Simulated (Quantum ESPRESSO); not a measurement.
# Bands by layer and vacuum level of the (110) face of zinc-blende AlP (18-atom slab), part 2 of 5

Aim: the bands that angle-resolved photoemission would see on the (110) face of zinc-blende AlP (18-atom slab), and the vacuum level.

Quantum ESPRESSO 7.5; DFT, PBEsol, plane waves, ultrasoft GBRV pseudopotentials, scalar-relativistic.

So far: The structure; Relaxation.

### 3. Self-consistent run

The self-consistent run comes first.

The input, scf.in:

```
&control
  calculation = 'scf'
  prefix = 'pes'
  outdir = './tmp'
  pseudo_dir = './pp'
  tprnfor = .true.
/
&system
  ibrav = 0
  nat = 18
  ntyp = 2
  ecutwfc = 40.0
  ecutrho = 200.0
  occupations = 'smearing'
  nbnd = 57
  smearing = 'fd'
  degauss = 0.00147
/
&electrons
  conv_thr = 1.1e-07
  mixing_beta = 0.3
  electron_maxstep = 120
  mixing_mode = 'local-TF'
/
ATOMIC_SPECIES
P 30.9738 p_pbesol_v1.5.uspp.F.UPF
Al 26.9815 al_pbesol_v1.uspp.F.UPF
CELL_PARAMETERS angstrom
 3.862924300 0.000000000 0.000000000
 0.000000000 5.463001620 0.000000000
 0.000000000 0.000000000 29.751698280
ATOMIC_POSITIONS crystal
P 0.500000000 0.271004150 0.765542460
Al 0.000000000 0.068575640 0.744029740
Al 0.500000000 0.492875960 0.697703710
P 1.000000000 0.742356120 0.694550970
Al 0.000000000 -0.000597590 0.629555590
P 0.500000000 0.252321250 0.630560830
Al 0.500000000 0.500000000 0.564919390
P 1.000000000 0.750000000 0.564919390
Al 0.000000000 0.000000000 0.500000000
P 0.500000000 0.250000000 0.500000000
Al 0.500000000 0.500000000 0.435080610
P 1.000000000 0.750000000 0.435080610
Al 0.000000000 -0.000597590 0.370444410
P 0.500000000 0.252321250 0.369439170
Al 0.500000000 0.492875960 0.302296290
P 1.000000000 0.742356120 0.305449030
Al 0.000000000 0.068575640 0.255970260
P 0.500000000 0.271004150 0.234457540
K_POINTS automatic
8 6 1 0 0 0
```

The run is started by

```bash
$ OMP_NUM_THREADS=1 mpirun -n 4 pw.x -nk 4 -in scf.in > scf.out
```

The program printed:

```text
[banner, memory and clock lines left out]
Program PWSCF v.7.5 starts

          URL

     Message from routine setup:
     using ibrav=0 with symmetry is DISCOURAGED, use correct ibrav instead

     G-vector sticks info

     bravais-lattice index     =            0
     lattice parameter (alat)  =       7.2999  a.u.
     unit-cell volume          =    4236.9749 (a.u.)^3
     number of atoms/cell      =           18
     number of atomic types    =            2
     number of electrons       =        72.00
     number of Kohn-Sham states=           57
     kinetic-energy cutoff     =      40.0000  Ry
     charge density cutoff     =     200.0000  Ry
     scf convergence threshold =      1.1E-07
     mixing beta               =       0.3000
     number of iterations used =            8  local-TF  mixing
     Exchange-correlation= SLA  PW   PSX  PSC
                           (   1   4  10   8   0   0   0)

     celldm(1)=   7.299869  celldm(2)=   0.000000  celldm(3)=   0.000000
     celldm(4)=   0.000000  celldm(5)=   0.000000  celldm(6)=   0.000000

     crystal axes: (cart. coord. in units of alat)
               a(1) = (   1.000000   0.000000   0.000000 )
               a(2) = (   0.000000   1.414214   0.000000 )
               a(3) = (   0.000000   0.000000   7.701859 )

     reciprocal axes: (cart. coord. in units 2 pi/alat)
               b(1) = (  1.000000  0.000000  0.000000 )
               b(2) = (  0.000000  0.707107  0.000000 )
               b(3) = (  0.000000  0.000000  0.129839 )

     PseudoPot. # 1 for P  read from file:
     ./pp/p_pbesol_v1.5.uspp.F.UPF
     Pseudo is Ultrasoft + core correction, Zval =  5.0
     Generated by new atomic code, or converted to UPF format
     Using radial grid of  903 points,  6 beta functions with:
                l(1) =   0
                l(2) =   0
                l(3) =   1
                l(4) =   1
                l(5) =   2
                l(6) =   2
     Q(r) pseudized with  8 coefficients,  rinner =    1.300   1.300   1.300
                                                       1.300   1.300

     PseudoPot. # 2 for Al read from file:
     ./pp/al_pbesol_v1.uspp.F.UPF
     Pseudo is Ultrasoft + core correction, Zval =  3.0
     Generated by new atomic code, or converted to UPF format
     Using radial grid of  893 points,  3 beta functions with:
                l(1) =   0
                l(2) =   1
                l(3) =   2
     Q(r) pseudized with  8 coefficients,  rinner =    0.900   0.900   0.900
                                                       0.900   0.900

     atomic species   valence    mass     pseudopotential
     P                 5.00    30.97380     P ( 1.00)
     Al                3.00    26.98150     Al( 1.00)

      4 Sym. Ops. (no inversion) found

   Cartesian axes

     site n.     atom                  positions (alat units)
         1        P      tau(   1) = (   0.5000000   0.3832579   5.8961001  )
         2        Al     tau(   2) = (   0.0000000   0.0969806   5.7304121  )
         3        Al     tau(   3) = (   0.5000000   0.6970321   5.3736156  )
         4        P      tau(   4) = (   1.0000000   1.0498504   5.3493336  )
         5        Al     tau(   5) = (   0.0000000  -0.0008451   4.8487484  )
         6        P      tau(   6) = (   0.5000000   0.3568362   4.8564906  )
         7        Al     tau(   7) = (   0.5000000   0.7071070   4.3509295  )
         8        P      tau(   8) = (   1.0000000   1.0606605   4.3509295  )
         9        Al     tau(   9) = (   0.0000000   0.0000000   3.8509295  )
        10        P      tau(  10) = (   0.5000000   0.3535535   3.8509295  )
        11        Al     tau(  11) = (   0.5000000   0.7071070   3.3509295  )
        12        P      tau(  12) = (   1.0000000   1.0606605   3.3509295  )
        13        Al     tau(  13) = (   0.0000000  -0.0008451   2.8531106  )
        14        P      tau(  14) = (   0.5000000   0.3568362   2.8453684  )
        15        Al     tau(  15) = (   0.5000000   0.6970321   2.3282434  )
        16        P      tau(  16) = (   1.0000000   1.0498504   2.3525254  )
        17        Al     tau(  17) = (   0.0000000   0.0969806   1.9714469  )
        18        P      tau(  18) = (   0.5000000   0.3832579   1.8057589  )

     number of k points=    20  Fermi-Dirac smearing, width (Ry)=  0.0015
                       cart. coord. in units 2pi/alat
        k(    1) = (   0.0000000   0.0000000   0.0000000), wk =   0.0416667
        k(    2) = (   0.0000000   0.1178511   0.0000000), wk =   0.0833333
        k(    3) = (   0.0000000   0.2357022   0.0000000), wk =   0.0833333
        k(    4) = (   0.0000000  -0.3535533   0.0000000), wk =   0.0416667
        k(    5) = (   0.1250000   0.0000000   0.0000000), wk =   0.0833333
        k(    6) = (   0.1250000   0.1178511   0.0000000), wk =   0.1666667
        k(    7) = (   0.1250000   0.2357022   0.0000000), wk =   0.1666667
        k(    8) = (   0.1250000  -0.3535533   0.0000000), wk =   0.0833333
        k(    9) = (   0.2500000   0.0000000   0.0000000), wk =   0.0833333
        k(   10) = (   0.2500000   0.1178511   0.0000000), wk =   0.1666667
        k(   11) = (   0.2500000   0.2357022   0.0000000), wk =   0.1666667
        k(   12) = (   0.2500000  -0.3535533   0.0000000), wk =   0.0833333
        k(   13) = (   0.3750000   0.0000000   0.0000000), wk =   0.0833333
        k(   14) = (   0.3750000   0.1178511   0.0000000), wk =   0.1666667
        k(   15) = (   0.3750000   0.2357022   0.0000000), wk =   0.1666667
        k(   16) = (   0.3750000  -0.3535533   0.0000000), wk =   0.0833333
        k(   17) = (  -0.5000000   0.0000000   0.0000000), wk =   0.0416667
        k(   18) = (  -0.5000000   0.1178511   0.0000000), wk =   0.0833333
        k(   19) = (  -0.5000000   0.2357022   0.0000000), wk =   0.0833333
        k(   20) = (  -0.5000000  -0.3535533   0.0000000), wk =   0.0416667

     Dense  grid:   202599 G-vectors     FFT dimensions: (  36,  48, 256)

     Smooth grid:   144811 G-vectors     FFT dimensions: (  30,  45, 240)

     Initial potential from superposition of free atoms

     starting charge      71.9774, renormalised to      72.0000

     negative rho (up, down):  2.359E-04 0.000E+00
     Starting wfcs are   72 randomized atomic wfcs

     per-process dynamical memory:   248.0 Mb

     Self-consistent Calculation

     iteration #  1     ecut=    40.00 Ry     beta= 0.30
     Davidson diagonalization with overlap
     ethr =  1.00E-02,  avg # of iterations =  4.0

     negative rho (up, down):  4.654E-06 0.000E+00

[...]
ethr =  2.86E-07,  avg # of iterations =  3.6

     negative rho (up, down):  1.069E-03 0.000E+00

     total energy              =    -199.85320814 Ry
     estimated scf accuracy    <       0.00005906 Ry

     iteration # 14     ecut=    40.00 Ry     beta= 0.30
     Davidson diagonalization with overlap
     ethr =  8.20E-08,  avg # of iterations =  5.2

     negative rho (up, down):  9.976E-04 0.000E+00

     total energy              =    -199.85322430 Ry
     estimated scf accuracy    <       0.00003550 Ry

     iteration # 15     ecut=    40.00 Ry     beta= 0.30
     Davidson diagonalization with overlap
     ethr =  4.93E-08,  avg # of iterations =  2.1

     negative rho (up, down):  7.725E-04 0.000E+00

     total energy              =    -199.85322169 Ry
     estimated scf accuracy    <       0.00000825 Ry

     iteration # 16     ecut=    40.00 Ry     beta= 0.30
     Davidson diagonalization with overlap
     ethr =  1.15E-08,  avg # of iterations =  4.0

     negative rho (up, down):  6.968E-04 0.000E+00

     total energy              =    -199.85322388 Ry
     estimated scf accuracy    <       0.00000080 Ry

     iteration # 17     ecut=    40.00 Ry     beta= 0.30
     Davidson diagonalization with overlap
     ethr =  1.11E-09,  avg # of iterations =  2.0

     negative rho (up, down):  4.785E-04 0.000E+00

     total energy              =    -199.85322348 Ry
     estimated scf accuracy    <       0.00000029 Ry

     iteration # 18     ecut=    40.00 Ry     beta= 0.30
     Davidson diagonalization with overlap
     ethr =  4.06E-10,  avg # of iterations =  2.0

     negative rho (up, down):  4.446E-04 0.000E+00

     total energy              =    -199.85322350 Ry
     estimated scf accuracy    <       0.00000023 Ry

     iteration # 19     ecut=    40.00 Ry     beta= 0.30
     Davidson diagonalization with overlap
     ethr =  3.17E-10,  avg # of iterations =  1.4

     negative rho (up, down):  4.437E-04 0.000E+00

     End of self-consistent calculation

          k = 0.0000 0.0000 0.0000 ( 18135 PWs)   bands (ev):

   -10.9511 -10.7237 -10.3623  -9.8392  -9.2785  -8.8792  -8.6895  -8.6008
    -8.5851  -4.7933  -4.6398  -4.3871  -3.9894  -3.5060  -2.9349  -2.8895
    -2.7729  -2.0868  -2.0653  -1.9647  -1.5622  -1.4965  -1.3817  -1.1059
    -1.0446  -0.9346  -0.7025  -0.2758  -0.2151  -0.1347   0.0491   0.2883
     0.3579   0.4147   0.4530   0.5050   2.0990   2.3846   2.8346   3.0324
     3.4211   3.5092   3.5674   4.2069   4.2180   4.4407   4.6799   4.9726
     4.9860   5.0668   5.1226   5.1301   5.2910   5.2973   5.6442   5.6900
     5.6987

          k = 0.0000 0.1179 0.0000 ( 18143 PWs)   bands (ev):

   -10.8486 -10.6251 -10.2741  -9.7749  -9.2600  -8.9425  -8.9165  -8.7873
    -8.7735  -4.5675  -4.5046  -4.4493  -4.3433  -3.8018  -3.1045  -2.5960
    -2.3175  -2.2067  -2.0045  -1.5268  -1.5247  -1.4672  -1.2922  -1.0286
    -0.9841  -0.8085  -0.6491  -0.2608  -0.1920  -0.1824   0.0091   0.1771
     0.2576   0.2756   0.2842   0.3950   2.2590   2.5385   2.9885   3.1942
     3.5091   3.6286   3.7898   4.0550   4.0622   4.2122   4.3294   4.6242
     4.9336   5.1088   5.3886   5.4461   5.4739   5.5007   5.5215   5.5543
     5.6684

          k = 0.0000 0.2357 0.0000 ( 18123 PWs)   bands (ev):

   -10.5482 -10.3382 -10.0225  -9.6074  -9.4800  -9.3390  -9.2856  -9.0598
    -9.0240  -4.7818  -4.7416  -4.2526  -4.1788  -3.6867  -3.5035  -2.7750
[...]
5.7914

          k = 0.0000-0.3536 0.0000 ( 18116 PWs)   bands (ev):

[...]
5.6260

          k = 0.1250 0.0000 0.0000 ( 18153 PWs)   bands (ev):

[...]
5.8056

          k = 0.1250 0.1179 0.0000 ( 18135 PWs)   bands (ev):

[...]
5.8312

          k = 0.1250 0.2357 0.0000 ( 18108 PWs)   bands (ev):

[...]
5.8495

          k = 0.1250-0.3536 0.0000 ( 18118 PWs)   bands (ev):

[...]
5.5766

          k = 0.2500 0.0000 0.0000 ( 18139 PWs)   bands (ev):

[...]
6.1312

          k = 0.2500 0.1179 0.0000 ( 18134 PWs)   bands (ev):

[...]
6.2944

          k = 0.2500 0.2357 0.0000 ( 18086 PWs)   bands (ev):

[...]
6.3589

          k = 0.2500-0.3536 0.0000 ( 18052 PWs)   bands (ev):

[...]
6.4645

          k = 0.3750 0.0000 0.0000 ( 18130 PWs)   bands (ev):

[...]
6.4486

          k = 0.3750 0.1179 0.0000 ( 18073 PWs)   bands (ev):

[...]
6.5150

          k = 0.3750 0.2357 0.0000 ( 18078 PWs)   bands (ev):

[...]
6.3220

          k = 0.3750-0.3536 0.0000 ( 18050 PWs)   bands (ev):

[...]
6.0849

          k =-0.5000 0.0000 0.0000 ( 18102 PWs)   bands (ev):

[...]
6.1166

          k =-0.5000 0.1179 0.0000 ( 18064 PWs)   bands (ev):

[...]
6.2828

          k =-0.5000 0.2357 0.0000 ( 18106 PWs)   bands (ev):

[...]
5.2858   5.3733   5.3974   5.4349   5.5871   5.6794   5.8321   6.0360
     6.3682

          k =-0.5000-0.3536 0.0000 ( 18076 PWs)   bands (ev):

    -9.3155  -9.2241  -9.1867  -8.9949  -8.9653  -8.7702  -8.7350  -8.3168
    -8.2967  -5.1549  -5.0800  -4.9781  -4.7321  -4.7201  -4.4513  -4.3733
    -4.2556  -4.2327  -2.7023  -2.6888  -2.4169  -2.3888  -2.0743  -1.9291
    -1.6987  -1.5676  -1.4379  -1.2126  -0.9800  -0.8057  -0.6861  -0.4716
    -0.3633  -0.3218   0.1222   0.2450   2.6904   2.8999   3.5474   3.8461
     4.2013   4.2282   4.5376   4.5579   4.5616   4.8184   4.8453   4.9797
     5.1259   5.2042   5.2768   5.2919   5.3693   5.5350   5.8567   5.8641
     6.1000

     the Fermi energy is     1.1319 ev

!    total energy              =    -199.85322354 Ry
     estimated scf accuracy    <       0.00000002 Ry
     smearing contrib. (-TS)   =      -0.00000000 Ry
     internal energy E=F+TS    =    -199.85322354 Ry

     The total energy is F=E-TS. E is the sum of the following terms:
     one-electron contribution =   -1382.14138113 Ry
     hartree contribution      =     711.78871981 Ry
     xc contribution           =     -90.99471281 Ry
     ewald contribution        =     561.49415058 Ry

     convergence has been achieved in  19 iterations

     negative rho (up, down):  4.437E-04 0.000E+00

     Forces acting on atoms (cartesian axes, Ry/au):

     atom    1 type  1   force =     0.00000000    0.00068587    0.00287294
     atom    2 type  2   force =     0.00000000    0.00346625    0.00264697
     atom    3 type  2   force =     0.00000000   -0.00101518   -0.00036834
     atom    4 type  1   force =     0.00000000   -0.00091496   -0.00497193
     atom    5 type  2   force =     0.00000000    0.00045936    0.00048966
     atom    6 type  1   force =     0.00000000   -0.00017665   -0.00074266
     atom    7 type  2   force =     0.00000000   -0.00196550    0.00364746
     atom    8 type  1   force =     0.00000000   -0.00080013   -0.00260379
     atom    9 type  2   force =     0.00000000    0.00025167    0.00000000
     atom   10 type  1   force =     0.00000000    0.00027020    0.00000000
     atom   11 type  2   force =     0.00000000   -0.00196550   -0.00364746
     atom   12 type  1   force =     0.00000000   -0.00080013    0.00260379
     atom   13 type  2   force =    -0.00000000    0.00045936   -0.00048966
     atom   14 type  1   force =     0.00000000   -0.00017665    0.00074266
     atom   15 type  2   force =     0.00000000   -0.00101518    0.00036834
     atom   16 type  1   force =     0.00000000   -0.00091496    0.00497193
     atom   17 type  2   force =    -0.00000000    0.00346625   -0.00264697
     atom   18 type  1   force =     0.00000000    0.00068587   -0.00287294

     Total force =     0.012662     Total SCF correction =     0.000191

     XML data file, charge density, pseudopotentials, collected wavefunctions

                                        0.00s GPU  (     485 calls)
```

It took 3.8 min on 4 MPI ranks of Arm Neoverse V2, shared host.

Numbers from this step:

* free energy: -2719.1416 eV
* Fermi energy: 1.132 eV
* gap on the k-mesh: 1.060 eV

### 4. Planar potential and vacuum level

pp.x writes the bare plus Hartree potential and average.x takes its planar mean, whose flat part in the vacuum is the vacuum level.

The input, pp.in:

```
&inputpp
  prefix = 'pes'
  outdir = './tmp'
  filplot = 'v.dat'
  plot_num = 11
/
```

The input, average.in:

```
1
v.dat
1.0
400
3
3.779
```

The run is started by

```bash
$ OMP_NUM_THREADS=1 pp.x -in pp.in > pp.out
$ OMP_NUM_THREADS=1 average.x < average.in > average.out
```

The program printed:

```text
[banner, memory and clock lines left out]
Program POST-PROC v.7.5 starts

          URL

     ./tmp/pes.save/

     IMPORTANT: XC functional enforced from input :
     Exchange-correlation= PBESOL
                           (   1   4  10   8   0   0   0)
     Any further DFT definition will be discarded
     Please, verify this is what you really want

     G-vector sticks info

     negative rho (up, down):  4.437E-04 0.000E+00

     Calling punch_plot, plot_num =  11
     Writing data to file  v.dat
     Message from routine chdens:
     namelist plot not found or invalid, exiting
```

Wall time 2.5 s (1 MPI rank).

This step gave:

```yaml
ionisation_potential_upper_face: 5.731 eV
upper_vacuum_level_less_the_lowest_empty_level_kohn_sham_affinity: 4.671 eV
ionisation_potential_lower_face: 5.731 eV
```

The planar mean, electrostatic potential oscillates, so the rows of the table below give means over windows of 1.93 Å about each position, cut where the curve ends. Its maxima inside the range that stand out by 2 % of the span (Å: eV): 8.1: -1.87, 10.0: 0.653, 12.0: 0.493, 13.9: 0.437, 15.8: 0.437, 17.8: 0.493, 19.7: 0.653, 21.6: -1.87. Its minima: 7.2: -5.80, 9.0: -8.78, 11.0: -8.44, 12.9: -8.50, 14.9: -8.51, 16.8: -8.50, 18.7: -8.44, 20.8: -8.78, 22.5: -5.80.

From the valence-band maximum. The planar mean, electrostatic potential by z; means over each step:

```tsv
z (Å)	planar mean, electrostatic potential (eV)
0.96	5.73
2.90	5.73
4.83	5.58
6.76	-1.48
8.69	-4.85
10.62	-3.69
12.55	-3.79
14.48	-3.82
16.41	-3.81
18.34	-3.75
20.27	-3.95
22.20	-3.65
24.13	4.32
26.06	5.72
27.99	5.73
```

(Continued in part 3 of 5.)

[Logs are printed without paths, hosts, clocks, repeated set-up lines and the standing remarks that a program may print on its own settings, such as how far it seeks lower states.]

[Hosts, paths, dates, database ids (printed as entryN), source tags and the programs' standing remarks are cut or masked in the printed files.]

[Maps of the electrostatic potential energy from the unnamed code leave out the sawtooth potential of an applied field or a dipole correction, so their vacuum need not be flat; work functions include it.]
